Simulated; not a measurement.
# What CuCl (model cell, started as CsCl type) distorts into, part 2 of 3

Which phase does CuCl (model cell, started as CsCl type) fall into along its unstable mode, and how much energy does it gain?

DFT PBEsol, scalar-relativistic, plane waves, PAW; PAW set soft_1.

So far, highest frequency on the path or at a solved wavevector (cm⁻¹): step 2 (the dispersion) 270. Also lowest frequency on the path (cm⁻¹): step 2 -209.

The structure was built from a prototype and need not be the compound's stable phase.

### 4. The mode frozen in, largest atomic shift 0.6 Å

The atoms are moved along the unstable eigenvector, the largest shift by 0.6 Å, with the cell fixed.

input.yaml

```yaml
crystal:
  lattice:
    - [-3.1145249503, 0.0, 0.0]
    - [0.0, -3.1145249503, -3.1145249503]
    - [0.0, -3.1145249503, 3.1145249503]
  atoms:
    - { symbol: Cu, position: [1.0, 0.0, 0.0] }
    - { symbol: Cu, position: [1.0, 0.5, 0.5] }
    - { symbol: Cl, position: [0.3073542484, 0.0, 0.5] }
    - { symbol: Cl, position: [0.6926457516, 0.5, 0.0] }
kpoints:
  mp_grid: { grid: [14, 10, 10] }
hamiltonian:
  xc: pbesol
  pseudopotentials: { kind: paw, paw: { folder: soft_1 }, xc_functional: pbe }
scf:
  occupations: { method: methfessel_paxton, width: 0.2 }
output:
  forces: true
  stress: true
  eigenvalues: true
```

On the command line:

```console
$ dft run input.yaml --threads 4 --pin off --max-ram 10240MiB --backend cpu --events-out ev --progress --plain --runs-dir out
```

Numbers of over 12 decimals in the logs are rounded to 6 here.

The log of the run:

```text
[...]
Crystal: 4 atoms, lattice volume = 60.423 Å³
Basis set: ecut = 420 eV, 1195 PW (Γ), exchange–correlation on 48×60×60 points (8 copies of the dense FFT grid, shifted against one another)
Bands: 32, of which v1, the nominal top of the filled ones, is band 26 counted from 1 (25 counted from 0)
Symmetry: 16 space group operations
[...]
k-points: 168 of 1400
[...]
k-point 0: bands = [... 22 lower, 9.6328, 9.6600, 9.6600, 10.2393, 11.3364, 11.3613, 16.2838, 18.4298, ... 2 higher]
  k-point 1: bands = [... 22 lower, 9.6375, 9.6633, 9.8245, 10.2365, 11.5242, 11.6273, 16.3461, 18.4481, ... 2 higher]
  k-point 2: bands = [... 22 lower, 9.6493, 9.6718, 9.9693, 10.2266, 12.0708, 12.3477, 16.5361, 18.5179, ... 2 higher]
  k-point 167: bands = [... 22 lower, 9.5346, 9.5346, 9.5997, 9.5997, 14.6147, 14.6147, 17.1931, 17.1931, ... 2 higher]
[key lines of the parts left out:]
SCF converged after 10 iterations
Free energy (F): -15299.797916 eV
Fermi energy:    11.036817 eV
P = ⅓ Tr σ = 2.6675 GPa (26.675 kbar)
```

Elapsed: 5.2 s, on 4 threads of Arm Neoverse V1, shared host; peak memory 0.53 GiB.

Numbers from this step:

```yaml
pressure: 2.667 GPa
gap_on_the_k_mesh: 0.7206 eV
energy_from_the_undistorted_cell: -209.2 meV/atom
```

The energy, extrapolated to zero smearing, is -209.17 meV/atom against the undistorted cell.

The run ends at a pressure of 2.67 GPa, with forces up to 0.33 eV/Å.

### 5. Energy along the mode, all amplitudes (two of the runs are shown above)

An imaginary frequency means negative curvature, so the energy should fall and then rise again as anharmonic terms take over.

Numbers from this step:

* depth at the lowest point sampled: 209.2 meV/atom
* largest atomic shift at that point: 0.6 Å

The energy from the parent by largest atomic shift:

```csv
largest atomic shift (Å),energy from the parent (meV/atom)
0.000,0
0.040,-2.27
0.080,-8.94
0.140,-26.2
0.220,-59.2
0.320,-108
0.450,-166
0.600,-209
```

Displacement at unit largest shift by atom:

```csv
atom,x (Å),y (Å),z (Å),size
Cu1,0.00,0.00,0.00,0.00
Cu2,0.00,0.00,0.00,0.00
Cl3,1.00,0.00,0.00,1.00
Cl4,-1.00,0.00,0.00,1.00
```

The lowest of the steps tried is the last one, at 0.6 Å, 209 meV/atom below the parent; the bottom of the well need not coincide with a step.

### 6. Relaxation from the frozen mode

Starting from the lowest point found, all atoms and the cell are let go, so that strain and other modes of the same symmetry can join in.

Changes to input.yaml since step 4:

```diff
@@ -21 +21,6 @@
   eigenvalues: true
+relax:
+  adjacent_minimum: "off"
+  f_tol: 0.002
+  max_steps: 120
+  cell: { stress_tol: 0.03 }
```

The log of the run:

```text
[...]
Crystal: 4 atoms, lattice volume = 60.423 Å³
Basis set: ecut = 420 eV, 1195 PW (Γ), exchange–correlation on 48×60×60 points (8 copies of the dense FFT grid, shifted against one another)
Bands: 32, of which v1, the nominal top of the filled ones, is band 26 counted from 1 (25 counted from 0)
Symmetry: 16 space group operations
[...]
k-points: 168 of 1400
[...]
SCF iter   1: F=—  HF=-15301.281331 eV  |F-HF|=—  |Δ(HF+E_count)|=         —  Δρ=1.07e-1  dr2=5.95e0  ethr=3.10e-3  ⟨swp⟩=6.3  Hψ=21431  notcnv=0
[...]
SCF iter  10: F=-15299.797916 eV  HF=-15299.797916 eV  |F-HF|=2.73e-9  |Δ(HF+E_count)|=   2.12e-8  S|Δr|=    0.00e0  Δρ=3.67e-6  dr2=1.00e-8  ethr=1.92e-10  ⟨swp⟩=10.4  Hψ=24574  notcnv=0
SCF 1 converged in 10 iterations: F = -15299.797916 eV  dr2 = 1.00e-8
[...]
relax step   1: F+E_penalty+E_count = -15299.79791576 eV  Δ(F+E_penalty+E_count) = +0.000e0 eV  max|allowed force component| = 3.347e-1 eV/Å  Δτ_max = 0.0000 Å  P = +2.667 GPa  Ω = 60.423 Å³  (10 SCF iters, dr2 threshold 1.00e-7 eV, accepted)
Crystal: 4 atoms, lattice volume = 63.409 Å³
Basis set: ecut = 420 eV, 1259 PW (Γ), exchange–correlation on 48×60×60 points (8 copies of the dense FFT grid, shifted against one another)
[...]
SCF iter   6: F=-15299.944160 eV  HF=-15299.944160 eV  |F-HF|=2.15e-8  |Δ(HF+E_count)|=   4.18e-7  S|Δr|=    0.00e0  Δρ=1.73e-5  dr2=1.36e-7  ethr=7.69e-10  ⟨swp⟩=6.7  Hψ=24202  notcnv=0
SCF 2 converged in 6 iterations: F = -15299.944160 eV  dr2 = 1.36e-7
relax step   2: F+E_penalty+E_count = -15299.94415993 eV  Δ(F+E_penalty+E_count) = -1.462e-1 eV  max|allowed force component| = 2.229e-1 eV/Å  Δτ_max = 0.0587 Å  P = +0.414 GPa  Ω = 63.409 Å³  energy of the carried Pulay correction = -2.252e-3 eV  (6 SCF iters, dr2 threshold 4.00e-7 eV, accepted)
Crystal: 4 atoms, lattice volume = 65.501 Å³
Basis set: ecut = 420 eV, 1283 PW (Γ), exchange–correlation on 48×60×60 points (8 copies of the dense FFT grid, shifted against one another)
[...]
SCF iter   6: F=-15300.031111 eV  HF=-15300.031111 eV  |F-HF|=8.01e-9  |Δ(HF+E_count)|=   1.82e-7  S|Δr|=    0.00e0  Δρ=2.10e-5  dr2=2.19e-7  ethr=7.69e-10  ⟨swp⟩=4.1  Hψ=21746  notcnv=0
SCF 3 converged in 6 iterations: F = -15300.031111 eV  dr2 = 2.19e-7
relax step   3: F+E_penalty+E_count = -15300.03111099 eV  Δ(F+E_penalty+E_count) = -8.695e-2 eV  max|allowed force component| = 5.950e-2 eV/Å  Δτ_max = 0.0495 Å  P = +0.049 GPa  Ω = 65.501 Å³  energy of the carried Pulay correction = -3.728e-3 eV  (6 SCF iters, dr2 threshold 4.00e-7 eV, accepted)
[... from here on, the SCF cycles and remarks between the steps are left out ...]
relax step   4: F+E_penalty+E_count = -15300.08274373 eV  Δ(F+E_penalty+E_count) = -5.163e-2 eV  max|allowed force component| = 9.090e-3 eV/Å  Δτ_max = 0.0053 Å  P = -0.484 GPa  Ω = 67.040 Å³  energy of the carried Pulay correction = -4.764e-3 eV  (6 SCF iters, dr2 threshold 4.00e-7 eV, accepted)
relax step   5: F+E_penalty+E_count = -15300.12469835 eV  Δ(F+E_penalty+E_count) = -4.195e-2 eV  max|allowed force component| = 1.425e-1 eV/Å  Δτ_max = 0.0216 Å  P = +0.784 GPa  Ω = 66.057 Å³  energy of the carried Pulay correction = -4.107e-3 eV  (6 SCF iters, dr2 threshold 4.00e-7 eV, accepted)
relax step   6: F+E_penalty+E_count = -15300.10577712 eV  Δ(F+E_penalty+E_count) = +1.892e-2 eV  max|allowed force component| = 3.725e-1 eV/Å  Δτ_max = 0.0799 Å  P = -2.647 GPa  Ω = 66.469 Å³  energy of the carried Pulay correction = -4.384e-3 eV  (7 SCF iters, dr2 threshold 4.00e-7 eV, rejected (line search))
relax step   7: F+E_penalty+E_count = -15300.13518442 eV  Δ(F+E_penalty+E_count) = -1.049e-2 eV  max|allowed force component| = 9.073e-3 eV/Å  Δτ_max = 0.0385 Å  P = +0.187 GPa  Ω = 65.496 Å³  energy of the carried Pulay correction = -3.724e-3 eV  (11 SCF iters, accepted)
relax step   8: F+E_penalty+E_count = -15300.13513104 eV  Δ(F+E_penalty+E_count) = +5.338e-5 eV  max|allowed force component| = 6.129e-3 eV/Å  Δτ_max = 0.0049 Å  P = -0.157 GPa  Ω = 65.882 Å³  energy of the carried Pulay correction = -3.988e-3 eV  (5 SCF iters, dr2 threshold 4.00e-7 eV, accepted)
relax step   9: F+E_penalty+E_count = -15300.13543176 eV  Δ(F+E_penalty+E_count) = -3.007e-4 eV  max|allowed force component| = 8.413e-5 eV/Å  Δτ_max = 0.0025 Å  P = -0.002 GPa  Ω = 65.697 Å³  energy of the carried Pulay correction = -3.862e-3 eV  (4 SCF iters, dr2 threshold 2.02e-7 eV, accepted)
relax step  10: F+E_penalty+E_count = -15300.18185194 eV  Δ(F+E_penalty+E_count) = -4.642e-2 eV  max|allowed force component| = 5.562e-3 eV/Å  Δτ_max = 0.0000 Å  P = +1.124 GPa  Ω = 65.697 Å³  stress off target by 3.20e0 GPa  SCF on the basis re-selected at this cell (its energy is not comparable with the rows above)  (10 SCF iters)
relax step  11: F+E_penalty+E_count = -15300.23126947 eV  Δ(F+E_penalty+E_count) = -4.942e-2 eV  max|allowed force component| = 4.474e-2 eV/Å  Δτ_max = 0.0137 Å  P = +1.223 GPa  Ω = 65.812 Å³  energy of the carried Pulay correction = +3.226e-5 eV  (6 SCF iters, dr2 threshold 4.00e-7 eV, accepted)
relax step  12: F+E_penalty+E_count = -15300.28100242 eV  Δ(F+E_penalty+E_count) = -4.973e-2 eV  max|allowed force component| = 2.627e-2 eV/Å  Δτ_max = 0.0165 Å  P = +0.915 GPa  Ω = 67.185 Å³  energy of the carried Pulay correction = -8.565e-4 eV  (6 SCF iters, dr2 threshold 4.00e-7 eV, accepted)
relax step  13: F+E_penalty+E_count = -15300.32577319 eV  Δ(F+E_penalty+E_count) = -4.477e-2 eV  max|allowed force component| = 5.143e-2 eV/Å  Δτ_max = 0.0061 Å  P = +0.436 GPa  Ω = 67.799 Å³  energy of the carried Pulay correction = -1.175e-3 eV  (6 SCF iters, dr2 threshold 4.00e-7 eV, accepted)
relax step  14: F+E_penalty+E_count = -15300.36203447 eV  Δ(F+E_penalty+E_count) = -3.626e-2 eV  max|allowed force component| = 5.158e-3 eV/Å  Δτ_max = 0.0090 Å  P = +0.398 GPa  Ω = 68.468 Å³  energy of the carried Pulay correction = -1.524e-3 eV  (6 SCF iters, dr2 threshold 4.00e-7 eV, accepted)
relax step  15: F+E_penalty+E_count = -15300.38125209 eV  Δ(F+E_penalty+E_count) = -1.922e-2 eV  max|allowed force component| = 3.554e-3 eV/Å  Δτ_max = 0.0044 Å  P = -0.101 GPa  Ω = 69.107 Å³  energy of the carried Pulay correction = -1.842e-3 eV  (6 SCF iters, dr2 threshold 4.00e-7 eV, accepted)
relax step  16: F+E_penalty+E_count = -15300.38272035 eV  Δ(F+E_penalty+E_count) = -1.468e-3 eV  max|allowed force component| = 2.699e-3 eV/Å  Δτ_max = 0.0067 Å  P = +0.189 GPa  Ω = 68.466 Å³  energy of the carried Pulay correction = -1.368e-3 eV  (6 SCF iters, dr2 threshold 2.06e-7 eV, accepted)
relax step  17: F+E_penalty+E_count = -15300.38271944 eV  Δ(F+E_penalty+E_count) = +9.009e-7 eV  max|allowed force component| = 2.711e-4 eV/Å  Δτ_max = 0.0032 Å  P = -0.004 GPa  Ω = 68.793 Å³  energy of the carried Pulay correction = -1.596e-3 eV  (6 SCF iters, dr2 threshold 1.12e-7 eV, accepted)
relax step  18: F+E_penalty+E_count = -15300.41561405 eV  Δ(F+E_penalty+E_count) = -3.289e-2 eV  max|allowed force component| = 4.347e-3 eV/Å  Δτ_max = 0.0000 Å  P = +0.785 GPa  Ω = 68.793 Å³  stress off target by 2.32e0 GPa  SCF on the basis re-selected at this cell (its energy is not comparable with the rows above)  (10 SCF iters)
relax step  19: F+E_penalty+E_count = -15300.44291370 eV  Δ(F+E_penalty+E_count) = -2.730e-2 eV  max|allowed force component| = 1.234e-3 eV/Å  Δτ_max = 0.0079 Å  P = +0.645 GPa  Ω = 69.609 Å³  energy of the carried Pulay correction = -4.768e-4 eV  (5 SCF iters, dr2 threshold 4.00e-7 eV, accepted)
relax step  20: F+E_penalty+E_count = -15300.46703060 eV  Δ(F+E_penalty+E_count) = -2.412e-2 eV  max|allowed force component| = 5.004e-4 eV/Å  Δτ_max = 0.0092 Å  P = +0.523 GPa  Ω = 70.514 Å³  energy of the carried Pulay correction = -9.944e-4 eV  (6 SCF iters, dr2 threshold 4.00e-7 eV, accepted)
relax step  21: F+E_penalty+E_count = -15300.48550747 eV  Δ(F+E_penalty+E_count) = -1.848e-2 eV  max|allowed force component| = 1.193e-3 eV/Å  Δτ_max = 0.0112 Å  P = +0.384 GPa  Ω = 71.566 Å³  energy of the carried Pulay correction = -1.589e-3 eV  (6 SCF iters, dr2 threshold 4.00e-7 eV, accepted)
relax step  22: F+E_penalty+E_count = -15300.49657015 eV  Δ(F+E_penalty+E_count) = -1.106e-2 eV  max|allowed force component| = 1.460e-3 eV/Å  Δτ_max = 0.0129 Å  P = +0.183 GPa  Ω = 72.773 Å³  energy of the carried Pulay correction = -2.261e-3 eV  (7 SCF iters, dr2 threshold 4.00e-7 eV, accepted)
relax step  23: F+E_penalty+E_count = -15300.49758989 eV  Δ(F+E_penalty+E_count) = -1.020e-3 eV  max|allowed force component| = 3.171e-3 eV/Å  Δτ_max = 0.0165 Å  P = -0.194 GPa  Ω = 74.358 Å³  energy of the carried Pulay correction = -3.136e-3 eV  (7 SCF iters, dr2 threshold 4.00e-7 eV, accepted)
relax step  24: F+E_penalty+E_count = -15300.49872961 eV  Δ(F+E_penalty+E_count) = -1.140e-3 eV  max|allowed force component| = 6.894e-3 eV/Å  Δτ_max = 0.0066 Å  P = +0.036 GPa  Ω = 73.649 Å³  energy of the carried Pulay correction = -2.739e-3 eV  (6 SCF iters, dr2 threshold 2.80e-7 eV, accepted)
relax step  25: F+E_penalty+E_count = -15300.49873412 eV  Δ(F+E_penalty+E_count) = -4.509e-6 eV  max|allowed force component| = 8.630e-3 eV/Å  Δτ_max = 0.0013 Å  P = -0.033 GPa  Ω = 73.634 Å³  energy of the carried Pulay correction = -2.730e-3 eV  (7 SCF iters, dr2 threshold 3.57e-9 eV, rejected (line search))
relax step  26: F+E_penalty+E_count = -15300.49872627 eV  Δ(F+E_penalty+E_count) = +3.340e-6 eV  max|allowed force component| = 2.925e-5 eV/Å  Δτ_max = 0.0004 Å  P = -0.005 GPa  Ω = 73.665 Å³  energy of the carried Pulay correction = -2.748e-3 eV  (9 SCF iters, accepted)
relax step  27: F+E_penalty+E_count = -15300.50654363 eV  Δ(F+E_penalty+E_count) = -7.817e-3 eV  max|allowed force component| = 2.367e-3 eV/Å  Δτ_max = 0.0000 Å  P = +0.179 GPa  Ω = 73.665 Å³  stress off target by 5.58e-1 GPa  SCF on the basis re-selected at this cell (its energy is not comparable with the rows above)  (10 SCF iters)
relax step  28: F+E_penalty+E_count = -15300.50933159 eV  Δ(F+E_penalty+E_count) = -2.788e-3 eV  max|allowed force component| = 2.144e-3 eV/Å  Δτ_max = 0.0069 Å  P = +0.147 GPa  Ω = 74.301 Å³  energy of the carried Pulay correction = -3.579e-4 eV  (6 SCF iters, dr2 threshold 4.00e-7 eV, accepted)
relax step  29: F+E_penalty+E_count = -15300.51209583 eV  Δ(F+E_penalty+E_count) = -2.764e-3 eV  max|allowed force component| = 6.780e-4 eV/Å  Δτ_max = 0.0117 Å  P = +0.116 GPa  Ω = 75.376 Å³  energy of the carried Pulay correction = -9.517e-4 eV  (7 SCF iters, dr2 threshold 4.00e-7 eV, accepted)
relax step  30: F+E_penalty+E_count = -15300.51335869 eV  Δ(F+E_penalty+E_count) = -1.263e-3 eV  max|allowed force component| = 2.180e-3 eV/Å  Δτ_max = 0.0162 Å  P = +0.090 GPa  Ω = 76.901 Å³  energy of the carried Pulay correction = -1.771e-3 eV  (7 SCF iters, dr2 threshold 1.86e-7 eV, accepted)
relax step  31: F+E_penalty+E_count = -15300.51319462 eV  Δ(F+E_penalty+E_count) = +1.641e-4 eV  max|allowed force component| = 2.269e-3 eV/Å  Δτ_max = 0.0078 Å  P = +0.023 GPa  Ω = 77.700 Å³  energy of the carried Pulay correction = -2.190e-3 eV  (8 SCF iters, dr2 threshold 2.56e-8 eV, accepted)
relax step  32: F+E_penalty+E_count = -15300.51311977 eV  Δ(F+E_penalty+E_count) = +7.485e-5 eV  max|allowed force component| = 1.050e-4 eV/Å  Δτ_max = 0.0014 Å  P = +0.001 GPa  Ω = 77.861 Å³  energy of the carried Pulay correction = -2.273e-3 eV  (8 SCF iters, dr2 threshold 3.22e-10 eV, accepted)
Basis set: ecut = 420 eV, 1531 PW (Γ), exchange–correlation on 80×50×50 points (8 copies of the dense FFT grid, shifted against one another)
[...]
SCF iter  10: F=-15300.514927 eV  HF=-15300.514927 eV  |F-HF|=3.64e-12  |Δ(HF+E_count)|=  2.60e-10  S|Δr|=    0.00e0  Δρ=5.07e-8  dr2=3.25e-12  ethr=1.00e-12  ⟨swp⟩=6.2  Hψ=24949  notcnv=0
SCF 33 converged in 10 iterations: F = -15300.514927 eV  dr2 = 3.25e-12
relax step  33: F+E_penalty+E_count = -15300.51492674 eV  Δ(F+E_penalty+E_count) = -1.807e-3 eV  max|allowed force component| = 8.045e-4 eV/Å  Δτ_max = 0.0000 Å  P = -0.011 GPa  Ω = 77.861 Å³  stress off target by 1.69e-2 GPa  SCF on the basis re-selected at this cell (its energy is not comparable with the rows above)  (10 SCF iters)
[...]
SCF converged after 10 iterations
[...]
Free energy (F): -15300.514927 eV
[...]
Internal energy: -15300.514934 eV  (E = F + TS)
E sigma→0 (E₀):  -15300.514928 eV
Entropy (-TS):   0.000007 eV (0.002 meV/atom)
Fermi energy:    7.231450 eV
[...]
--- Forces (eV/Å), atoms counted from 1 ---
  atom   1  Cu     0.00000000     0.00000000    -0.00000000
  atom   2  Cu    -0.00000000    -0.00000000     0.00000000
  atom   3  Cl     0.00080454    -0.00000000     0.00000000
  atom   4  Cl    -0.00080454     0.00000000    -0.00000000
  max |Σ_I F_I| component: 2.17e-18 eV/Å
--- Stress (GPa, compression-positive) ---
       -0.016893       0.000000       0.000000
        0.000000      -0.008216      -0.000000
        0.000000      -0.000000      -0.008216
  P = ⅓ Tr σ = -0.0111 GPa (-0.111 kbar)
--- Band table (eV; the first three rows and the last of 168) ---
  k-point 0: bands = [... 22 lower, 5.8674, 6.3235, 6.6374, 6.6374, 7.6952, 10.8832, 12.1858, 13.1955, ... 2 higher]
  k-point 1: bands = [... 22 lower, 6.0690, 6.2963, 6.5200, 6.6236, 7.9824, 11.0591, 12.0698, 13.3145, ... 2 higher]
  k-point 2: bands = [... 22 lower, 6.1774, 6.2484, 6.3611, 6.5825, 8.5974, 11.4482, 11.7193, 13.6484, ... 2 higher]
  k-point 167: bands = [... 22 lower, 5.6174, 5.6174, 6.3519, 6.3519, 11.3612, 11.3612, 12.2124, 12.2124, ... 2 higher]
--- Relaxed structure (29 steps of the walk, 27 accepted, 4 SCFs on fresh bases) ---
  F+E_penalty+E_count = -15300.51492674 eV   max|allowed force component| = 8.045e-4 eV/Å   (the final SCF, on the basis selected at the relaxed cell)
  cell:  # Å, volume = 77.8608 Å³
    - [-5.733305, 0, 0]
    - [0, -2.605806, -2.605806]
    - [0, -2.605806, 2.605806]
  atoms:
    - { symbol: Cu, position: [1.0, 0, 0] }
    - { symbol: Cu, position: [1.0, 0.5, 0.5] }
    - { symbol: Cl, position: [0.256928, 0.0, 0.5] }
    - { symbol: Cl, position: [0.743072, 0.5, 0.0] }
```

It took 3 min on 4 threads; peak memory 0.6 GiB; 12 min of CPU time.

The steps of the relaxation (22 of 33):

```csv
step,energy less that of the first step (eV),largest force component (eV/Å),pressure (GPa),volume (Å³)
1,0.0000,0.3347,2.67,60.42
3,-0.2332,0.0595,0.05,65.50
4,-0.2848,0.0091,-0.48,67.04
6,-0.3079,0.3725,-2.65,66.47
7,-0.3373,0.0091,0.19,65.50
9,-0.3375,0.0001,0.00,65.70
10*,-0.3839,0.0056,1.12,65.70
12,-0.4831,0.0263,0.91,67.19
13,-0.5279,0.0514,0.44,67.80
15,-0.5833,0.0036,-0.10,69.11
16,-0.5848,0.0027,0.19,68.47
18*,-0.6177,0.0043,0.79,68.79
19,-0.6450,0.0012,0.65,69.61
21,-0.6876,0.0012,0.38,71.57
22,-0.6987,0.0015,0.18,72.77
24,-0.7008,0.0069,0.04,73.65
25,-0.7008,0.0086,-0.03,73.63
27*,-0.7086,0.0024,0.18,73.67
28,-0.7114,0.0021,0.15,74.30
30,-0.7154,0.0022,0.09,76.90
31,-0.7153,0.0023,0.02,77.70
33*,-0.7170,0.0008,-0.01,77.86
```

Relaxation steps marked * repeat the geometry before them on a plane-wave basis chosen anew for their cell, so energy and pressure can jump there. Other such steps can lie between the rows shown. Relaxation steps 6, 25 were tried and not accepted.

The run keeps the 16 symmetry operations that it works with, so distortions that break them were not tested.

```csv
cell as run,before,after,change
a (Å),3.115,5.733,+84.1 %
b (Å),4.405,3.685,-16.3 %
c (Å),4.405,3.685,-16.3 %
volume (Å³/atom),15.11,19.47,+28.9 %
```

The atoms that moved most (Å, as changes of fractional coordinates times the final cell):

```csv
atom,dx,dy,dz,length
Cl3,0.289,0.000,0.000,0.289
Cl4,-0.289,0.000,0.000,0.289
```

Final coordinates:

```xyz
4
Lattice="-5.7333 0.0000 0.0000 0.0000 -2.6058 -2.6058 0.0000 -2.6058 2.6058" Properties=species:S:1:pos:R:3 pbc="T T T"
Cu   -5.7333    0.0000    0.0000
Cu   -5.7333   -2.6058    0.0000
Cl   -1.4730   -1.3029    1.3029
Cl   -4.2603   -1.3029   -1.3029
```

Numbers from this step:

| Item | Value |
| --- | --- |
| pressure | -0.01111 GPa |
| volume per atom | 19.47 Å³ |
| gap on the k-mesh | 1.058 eV |

The distorted start has space group P4/nmm; the relaxation ends in P4/nmm.

(Continued in part 3 of 3.)

[Logs are printed without paths, hosts, clocks, repeated set-up lines and the standing remarks that a program may print on its own settings, such as how far it seeks lower states.]

[Hosts, paths, dates, database ids (printed as entryN), source tags and the programs' standing remarks are cut or masked in the printed files.]
